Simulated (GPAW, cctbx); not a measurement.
# ZrPt3: deformation density and structure factors from DFT

Aim: compute the bonding part of the density of ZrPt3, find which reflections carry it, and see how it biases an ordinary refinement.

The structure was built from the Cu3Au structure type, with a starting volume within about 10 % of a database entry's, and then relaxed; it need not be the stable form. All numbers below are calculated.

## Step 1: Relax the structure

The density hangs on the geometry, so cell and atoms are relaxed first, with the symmetry held. The cutoff is set higher than for the density because stress converges slowly with plane waves.

Settings: GPAW 26.7.0, PBE, 570 eV, 5×5×5 k-points, Fermi–Dirac width 0.1 eV, BFGS to 0.03 eV/Å.

```text
cell
1.0
     3.992917686    0.000000000    0.000000000
     0.000000000    3.992917686    0.000000000
     0.000000000    0.000000000    3.992917686
Zr Pt
1 3
Direct
0.000000000 0.000000000 0.000000000
0.000000000 0.500000000 0.500000000
0.500000000 0.000000000 0.500000000
0.500000000 0.500000000 0.000000000
```

```console
$ OMP_NUM_THREADS=1 mpirun -n 4 gpaw python run.py > gpaw.log
```

```text
BFGS:    0      -30.771307        0.914858
BFGS:    1      -30.802739        0.668871
BFGS:    2      -30.841043        0.034425
BFGS:    3      -30.841205        0.001408
cell  4.0437 4.0437 4.0437  90.00 90.00 90.00
volume 66.120 A^3, largest force 0.000 eV/A, largest stress 0.01 GPa
```

After 3 steps the volume has changed by +3.9 % and the energy by -0.070 eV; the largest stress left is 0.01 GPa. It took 43 s on 4 cores of Arm Neoverse N1 (shared host), peak memory 0.75 GiB.

Relaxed structure: Pm-3m (no. 221), a = 4.0437 Å, b = 4.0437 Å, c = 4.0437 Å, α = 90.00°, β = 90.00°, γ = 90.00°.

| atom | mult. | x | y | z |
| --- | --- | --- | --- | --- |
| Pt1 | 3 | 0 | 1/2 | 1/2 |
| Zr1 | 1 | 0 | 0 | 0 |

## Step 2: Density and charge transfer

X-rays see the whole electron density, so the PAW density is rebuilt with its core regions. Subtracting spherical free atoms from the same code cancels the cores and leaves the deformation density Δρ, the part due to bonding.

Settings: PBE, 450 eV, 6×6×6 k-points, Fermi–Dirac width 0.1 eV; primitive cell of 4 atoms.

```console
$ OMP_NUM_THREADS=1 mpirun -n 4 gpaw python run.py > gpaw.log
```

```text
|iter:   1|       0s |  -33.137566 | +0.32 |       |
|iter:   2|       0s |  -32.408306 | -1.68 | -1.09 |
|iter:   3|       1s |  -30.907090 | -1.41 | -1.17 |
...
|iter:   8|       5s |  -30.776651c| -5.91 | -3.71 |
|iter:   9|       6s |  -30.776640c| -6.11 | -4.04c|
|iter:  10|       7s |  -30.776641c| -8.09c| -5.34c|
```

```text
grid (40, 40, 40)  electrons 274.000  moved by bonding 1.121 e
deformation density beyond 0.5 A of the nuclei: max 0.107, min -0.185 e/A^3
atom        x       y       z   Voronoi charge  moment
Pt1    0.0000  0.5000  0.5000     -0.032       0.00
Pt2    0.5000  0.0000  0.5000     -0.032       0.00
Pt3    0.5000  0.5000  0.0000     -0.032       0.00
Zr4    0.0000  0.0000  0.0000      0.097       0.00
mean inner potential of superposed free atoms 31.981 V
total magnetic moment 0.000 muB
```

Deformation density in a plane through the shortest contact of the Pt atom at the origin, in 0.01 e/Å³ (clipped at ±99); x from -1.6 to 4.5 Å, y from 2.4 down to -2.4 Å:

```text
  4   3  -2 -11  -9   1  -4   2   2  -4   1  -9 -11  -2   3   4
  3   3   1  -3  -7  -4  -2   1   1  -2  -4  -7  -3   1   3   3
  2   2   3   4   3   2   1   1   1   1   2   3   4   3   2   2
  2   2   3   3   2   1   1   1   1   1   1   2   3   3   2   2
  3   3   0  -3  -9  -4  -2   1   1  -2  -4  -9  -3   0   3   3
  4   3  -3 -10   .   4  -4   2   2  -4   4   . -10  -3   3   4
  3   2 -10   .   .   .  -8   3   3  -8   .   .   . -10   2   3
  2   1  -4   6   . -10  -3   4   4  -3 -10   .   6  -4   1   2
  1   1  -3  -5  -9  -3   1   3   3   1  -3  -9  -5  -3   1   1
  1   1   1   1   2   3   3   2   2   3   3   2   1   1   1   1
  1   1   1   2   3   4   3   2   2   3   4   3   2   1   1   1
  1   1  -2  -4  -7  -2   1   3   3   1  -2  -7  -4  -2   1   1
  2   1  -4   2 -10 -10  -2   4   4  -2 -10 -10   2  -4   1   2
```

Atoms in or within 0.15 Å of the plane: Pt (0.0, 0.0), Pt (2.9, 0.0) Å. Dots mark points within about 0.45 Å of a nucleus; large values next to them are atomic features.

Pt gains most (-0.03 e) and Zr loses most (+0.10 e), as electronegativity suggests. Along the shortest contact from the Pt atom at the map's origin, Pt–Pt at 2.86 Å, Δρ is +0.05 e/Å³ at the midpoint: little piles up between the atoms, as is usual in a metallic crystal, which this run finds. At the midpoints of other shortest contacts it is +0.04 (Pt–Zr, 2.86 Å) e/Å³. Point values carry grid noise of about 0.01 e/Å³. The run needed 10 iterations, 18 s.

## Step 3: Structure factors

The Fourier components of Δρ, added to those of the free atoms, give the static X-ray structure factors; the Mott–Bethe relation turns them into the Fourier components V of the potential that fast electrons feel.

```text
static structure factors of the conventional cell: F in electrons, V (Mott-Bethe) in volts
   h  k  l      d  |F| table  |F| free   |F| DFT   change   |V| free  |V| DFT  change %
   0  1  0  4.0437    37.317    37.213    37.142   -0.071     0.892    0.972      9.0
   0  1  1  2.8593    35.794    35.753    35.764    0.011     1.273    1.267     -0.5
   1  1  1  2.3346   226.157   226.006   225.386   -0.620    18.134   18.368      1.3
   0  2  0  2.0219   216.899   216.712   216.107   -0.605    16.234   16.405      1.1
   0  2  1  1.8084    32.272    32.220    32.148   -0.072     1.310    1.327      1.2
   1  2  1  1.6508    31.409    31.329    31.183   -0.147     1.260    1.288      2.2
   0  2  2  1.4297   190.684   190.530   190.572    0.043    11.827   11.821     -0.1
   1  2  2  1.3479    29.233    29.143    29.076   -0.066     1.116    1.124      0.7
   0  3  0  1.3479    29.233    29.143    29.111   -0.031     1.116    1.120      0.4
   0  3  1  1.2787    28.603    28.526    28.543    0.017     1.074    1.072     -0.2
   1  3  1  1.2192   177.150   177.124   177.256    0.132     9.983    9.969     -0.1
   2  2  2  1.1673   173.355   173.361   173.516    0.155     9.506    9.492     -0.2
   0  3  2  1.1215    26.927    26.904    26.949    0.045     0.967    0.964     -0.4
   1  3  2  1.0807    26.432    26.425    26.458    0.033     0.937    0.934     -0.3
```

The largest X-ray change is -0.62 e on 111, 0.3 % of |F|. For electrons V goes as (Z − F)/g², so a change of F counts against Z − F, which is small at low angle and wherever the atoms' terms cancel: |V| of 010 moves by +9.0 % (0.89 to 0.97 V) against -0.2 % in |F|. The tabulated Hartree–Fock atoms differ from the free DFT atoms by up to 0.19 e, so the choice of reference atom matters too.

## Step 4: The functional ladder

The same geometry is run with other functionals, to see whether the bonding signal is larger than the spread between approximations. Free atoms are LDA for LDA and PBE otherwise. Any other changed setting is in the row's label.

| run | ΔF 111 (e) | ΔF 020 (e) | ΔF 222 (e) | q(Pt) (e) | moved (e) | time |
| --- | --- | --- | --- | --- | --- | --- |
| PBE | -0.620 | -0.605 | +0.155 | -0.032 | 1.121 | 18 s |
| LDA | -0.614 | -0.609 | +0.147 | -0.035 | 1.097 | 17 s |
| RPBE | -0.606 | -0.590 | +0.148 | -0.034 | 1.105 | 19 s |
| PBE width 1.2 (unsound) | -0.584 | -0.555 | +0.157 | +0.035 | 1.015 | 19 s |

At the base's settings ΔF(111) spans -0.620 to -0.606 e, a spread of 2 % of the PBE value; over the three listed reflections the spread is at most 5 %, so sign and size hold across the functionals. The run marked unsound (smearing far too wide) misses ΔF(111) by 0.036 e. Times are from shared hosts.

## Step 5: Refining ordinary atoms against data with bonding

Routine crystallography fits spherical atoms. To see the bias, intensities are simulated from tabulated atoms plus the DFT change ΔF, so that bonding alone can misfit (4384 reflections of the full sphere, merged to the counts below, to 0.4 Å, 0.5 % proportional noise plus counting noise, assumed isotropic U as listed, Δρ smeared by the mean U) and refined with cctbx over different ranges.

```
                    range  data      R1  GooF  U Pt1 (true 0.0031)  U Zr1 (true 0.0041)  largest shift (Å)  Δρ max, min (e/Å³)
                 all data   148  0.0021  0.97               0.0031               0.0041             0.0000         0.35, -0.42
 low resolution, d > 0.84    23  0.0015  1.08               0.0029               0.0039             0.0000         0.11, -0.25
     high order, d < 0.75   116  0.0021  0.90               0.0031               0.0041             0.0000         0.58, -0.32
occupancies free, d > 0.7    36  0.0016  1.07               0.0030               0.0040             0.0000         0.11, -0.26
```

With all data GooF is 0.97, so at this noise the bonding hardly shows; the top residual peak, near noise level, lies 2.02 Å from Pt and 2.02 Å from Pt. No U is off by more than 3 s.u. at low resolution. Symmetry fixes every coordinate, so the shifts are zero by construction. With Pt1 held at 1 and the scale free, the other occupancies refine to Zr1 1.000(0.002), within three s.u. of full.

## Step 6: Answer

Bonding moves 1.12 e in the primitive cell of ZrPt3 and changes the structure factors of the conventional cell in the table above by at most 0.62 e (111, 0.3 %), and among reflections above 2 % of the strongest by up to 0.5 % (121). The shortest bond, Pt–Pt, has Δρ = +0.05 e/Å³ at its midpoint, with no localised bond charge. At the base's settings ΔF(111) spans -0.620 to -0.606 e, a spread of 2 % of the PBE value; over the three listed reflections the spread is at most 5 %, so sign and size hold across the functionals. With all data GooF is 0.97, so at this noise the bonding hardly shows. Limits: static density, frozen cores, no spin–orbit coupling.

[Outputs are excerpts: Python notices, other lines and further rows are left out; steps that failed or that the build refused (PBEsol, TPSS) are not shown.]

[Logs are printed without paths, hosts, clocks, repeated set-up lines and the standing remarks that a program may print on its own settings, such as how far it seeks lower states.]
